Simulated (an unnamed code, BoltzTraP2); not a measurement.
# Rb3SBr (invented, antiperovskite type): band edges, effective masses and transport, part 2 of 4

Aim: where do the bands of Rb3SBr (invented, antiperovskite type) have their extrema, how heavy are electrons and holes, and what Seebeck coefficient follows?

unnamed code; DFT LDA, scalar-relativistic, plane waves, PAW.

So far, gap on the ground-state mesh (eV): step 2 (a first look on a coarse mesh) 1.13; step 3 (relaxing the structure, k-mesh 4×4×4) 0.983; step 4 (relaxation, k-mesh 6×6×6) 0.986; step 5 (tighter thresholds) 0.986. The relaxed cell has a = 6.080 Å (conventional setting).

## Step 6: Band mesh and path

Transport needs the bands over the whole zone. They are solved at fixed density on 8×8×8 points, with empty bands.

Input file input.yaml:

```yaml
crystal:
  lattice:
    - [6.0795951417, 0.0, 0.0]
    - [0.0, 6.0795951417, 0.0]
    - [0.0, 0.0, 6.0795951417]
  atoms:
    - { symbol: Br, position: [0.0, 0.0, 0.0] }
    - { symbol: S, position: [0.5, 0.5, 0.5] }
    - { symbol: Rb, position: [0.5, 0.5, 0.0] }
    - { symbol: Rb, position: [0.5, 0.0, 0.5] }
    - { symbol: Rb, position: [0.0, 0.5, 0.5] }
kpoints:
  mp_grid: { grid: [6, 6, 6] }
  band_path:
    path:
      - [[0.0, 0.0, 0.0], [0.0, 0.5, 0.0], [0.5, 0.5, 0.0], [0.0, 0.0, 0.0], [0.5, 0.5, 0.5], [0.0, 0.5, 0.0]]
      - [[0.5, 0.5, 0.5], [0.5, 0.5, 0.0]]
    npoints: 8
hamiltonian:
  xc: lda
scf:
  occupations: { method: gaussian, width: 0.01 }
  n_extra_bands: 11
output:
  eigenvalues: true
  boltztrap: { nscf_kmesh: [8, 8, 8] }
checkpoint:
  read: start.run
  write: ck
  compress: false
  write_wavefunctions: false
  write_every: 100000
```

Run with:

```
$ dft run input.yaml --threads 4 --pin off --max-ram 9216MiB --backend cpu --events-out ev --progress --plain --runs-dir out
```

Numbers of over 12 decimals in the logs are rounded to 6 here.

What it wrote:

```text
[...]
Crystal: 5 atoms, lattice volume = 224.711 Å³
Basis set: ecut = 420 eV, 4385 PW (Γ)
Bands: 31, of which v1, the nominal top of the filled ones, is band 20 counted from 1 (19 counted from 0)
Symmetry: 48 space group operations
[...]
k-points: 20 of 216
[...]
SCF iter   3: F=-13081.343999 eV  HF=-13081.343999 eV  |F-HF|=1.02e-9  |Δ(HF+E_count)|=   1.29e-9  Δρ=1.61e-6  dr2=2.37e-9  ethr=1.77e-11  ⟨swp⟩=1.0  Hψ=1325  notcnv=0
SCF 1 converged in 3 iterations: F = -13081.343999 eV  dr2 = 2.37e-9
[...]
NSCF: frozen V_eff on 50 k-points
[...]
SCF converged after 3 iterations
Free energy (F): -13081.343999 eV
[...]
Internal energy: -13081.343999 eV  (E = F + TS)
E sigma→0 (E₀):  -13081.343999 eV
Fermi energy:    2.972058 eV
[...]
--- Band table (eV; the first three rows and the last of 20) ---
  k-point 0: bands = [... 16 lower, 0.2356, 2.4791, 2.4791, 2.4791, 3.4649, 5.4590, 5.4590, 6.2514, ... 7 higher]
  k-point 1: bands = [... 16 lower, 0.2289, 2.1662, 2.4478, 2.4478, 3.7425, 5.5684, 5.6186, 6.3274, ... 7 higher]
  k-point 2: bands = [... 16 lower, 0.2158, 1.6587, 2.3889, 2.3889, 4.3460, 5.6280, 6.0390, 6.5217, ... 7 higher]
  k-point 19: bands = [... 16 lower, 0.1594, 1.2428, 1.2428, 1.2428, 5.9893, 6.3075, 6.3075, 6.3075, ... 7 higher]
```

The job ended after 6.5 s (4 threads of Arm Neoverse V2, shared host; peak memory 0.51 GiB).

Electronic bands along the path, in eV, zero at the Fermi level of the run; v1 is the highest filled band, c1 the lowest empty one:

```
    point     v4     v3     v2     v1    c1    c2    c3    c4
        Γ  -2.74  -0.49  -0.49  -0.49  0.49  2.49  2.49  3.28
  halfway  -2.75  -1.07  -0.55  -0.55  1.05  2.67  2.83  3.44
        X  -2.76  -1.54  -0.61  -0.61  1.91  2.37  3.39  3.69
  halfway  -2.77  -1.55  -1.12  -0.66  2.25  2.64  3.59  3.89
        M  -2.79  -1.57  -1.57  -0.71  2.81  3.15  3.42  3.42
  halfway  -2.76  -1.12  -1.07  -0.61  1.47  2.99  3.03  3.64
        Γ  -2.74  -0.49  -0.49  -0.49  0.49  2.49  2.49  3.28
  halfway  -2.81  -1.15  -1.14  -1.14  1.83  3.26  3.26  3.76
        R  -2.81  -1.73  -1.73  -1.73  3.02  3.33  3.33  3.33
  halfway  -2.79  -1.60  -1.20  -1.18  2.50  2.89  3.76  3.86
        X  -2.76  -1.54  -0.61  -0.61  1.91  2.37  3.39  3.69
jump to R  -2.81  -1.73  -1.73  -1.73  3.02  3.33  3.33  3.33
  halfway  -2.80  -1.65  -1.65  -1.26  2.92  3.31  3.39  3.39
        M  -2.79  -1.57  -1.57  -0.71  2.81  3.15  3.42  3.42
```

On this path the gap is direct, 0.99 eV, with the valence top at Γ and the conduction bottom at Γ.

## Step 7: Effective masses

The curvature is taken from levels at small steps around each extremum, in 13 directions and at two step lengths.

input.yaml, the sections that differ from step 6:

```yaml
kpoints:
  mp_grid: { grid: [6, 6, 6] }
output:
  eigenvalues: true
  eigenstates:
    kpoints:
      - [0.0, 0.0, 0.0]
      - [0.007740781, 0.0, 0.0]
      - [0.0, 0.007740781, 0.0]
      - [0.0, 0.0, 0.007740781]
      - [0.005473559, 0.005473559, 0.0]
      - [0.005473559, -0.005473559, 0.0]
      - [0.005473559, 0.0, 0.005473559]
      - [0.005473559, 0.0, -0.005473559]
      [... 98 more points cut here ...]
# crystal, hamiltonian, scf, checkpoint: as in step 6
```

What it wrote:

```text
[...]
Crystal: 5 atoms, lattice volume = 224.711 Å³
Basis set: ecut = 420 eV, 4385 PW (Γ)
Bands: 31, of which v1, the nominal top of the filled ones, is band 20 counted from 1 (19 counted from 0)
Symmetry: 48 space group operations
[...]
k-points: 20 of 216
[...]
SCF iter   3: F=-13081.343999 eV  HF=-13081.343999 eV  |F-HF|=1.02e-9  |Δ(HF+E_count)|=   1.29e-9  Δρ=1.61e-6  dr2=2.37e-9  ethr=1.77e-11  ⟨swp⟩=1.0  Hψ=1325  notcnv=0
SCF 1 converged in 3 iterations: F = -13081.343999 eV  dr2 = 2.37e-9
[...]
SCF converged after 3 iterations
Free energy (F): -13081.343999 eV
[...]
Internal energy: -13081.343999 eV  (E = F + TS)
E sigma→0 (E₀):  -13081.343999 eV
Fermi energy:    2.972058 eV
[...]
--- Band table (eV; the first three rows and the last of 20) ---
  k-point 0: bands = [... 16 lower, 0.2356, 2.4791, 2.4791, 2.4791, 3.4649, 5.4590, 5.4590, 6.2514, ... 7 higher]
  k-point 1: bands = [... 16 lower, 0.2289, 2.1662, 2.4478, 2.4478, 3.7425, 5.5684, 5.6186, 6.3274, ... 7 higher]
  k-point 2: bands = [... 16 lower, 0.2158, 1.6587, 2.3889, 2.3889, 4.3460, 5.6280, 6.0390, 6.5217, ... 7 higher]
  k-point 19: bands = [... 16 lower, 0.1594, 1.2428, 1.2428, 1.2428, 5.9893, 6.3075, 6.3075, 6.3075, ... 7 higher]
```

The job ended after 10 s (4 threads; peak memory 0.64 GiB; 41 s of CPU time).

Numbers from this step:

```
gap                             : 0.9858 eV
least direct gap at the extrema : 0.9858 eV
```

Principal masses from central differences at 0.008 and 0.03 1/Å; none where several bands meet, where no mass tensor could be fitted or where the gap at the point is too small for a parabola. Band extrema:

```
      band  point  k1  k2  k3  valleys in the zone  degeneracy  E - E_VBM (eV)  direct gap there (eV)  m1 (m_e)  m2 (m_e)  m3 (m_e)  DOS mass of one valley (m_e)  conductivity mass (m_e)  non-parabolicity (1/eV)
conduction      Γ   0   0   0                    1           1          0.9858                 0.9858     0.343     0.343     0.343                         0.343                    0.343                        -
   valence      Γ   0   0   0                    1           3               0                 0.9858         -         -         -                             -                        -                        -
```

Cartesian directions of the cell. Directional masses, by row:

```
      band  point  branch from the edge  offset from the edge (eV)  m along 100 (m_e)  m along 010 (m_e)  m along 001 (m_e)  m along 110 (m_e)  m along 101 (m_e)  m along 011 (m_e)  m along 111 (m_e)
conduction      Γ                     1                          0              0.343              0.343              0.343              0.343              0.343              0.343              0.343
   valence      Γ                     1                          0               3.23               3.23               3.23               3.23               3.23               3.23              0.887
   valence      Γ                     2                          0               3.23               3.23               3.23              0.651              0.651              0.651              0.887
   valence      Γ                     3                          0              0.289              0.289              0.289              0.449              0.449              0.449              0.549
```

The band alignment (eV, zero at the valence-band maximum):

```
              energy (eV)
conduction Γ         0.99
   valence Γ         0.00
   valence Γ         0.00
   valence Γ         0.00
```

The refined gap is 0.986 eV, within a few meV of the value on the ground-state mesh. The valence top is threefold here, which spin–orbit coupling would split.

(Part 2 of 4 ends here.)

[Launcher and loader lines and one remark on files are left out of these logs.]

[Logs are printed without paths, hosts, clocks, repeated set-up lines and the standing remarks that a program may print on its own settings, such as how far it seeks lower states.]

[Hosts, paths, dates, database ids (printed as entryN), source tags and the programs' standing remarks are cut or masked in the printed files.]
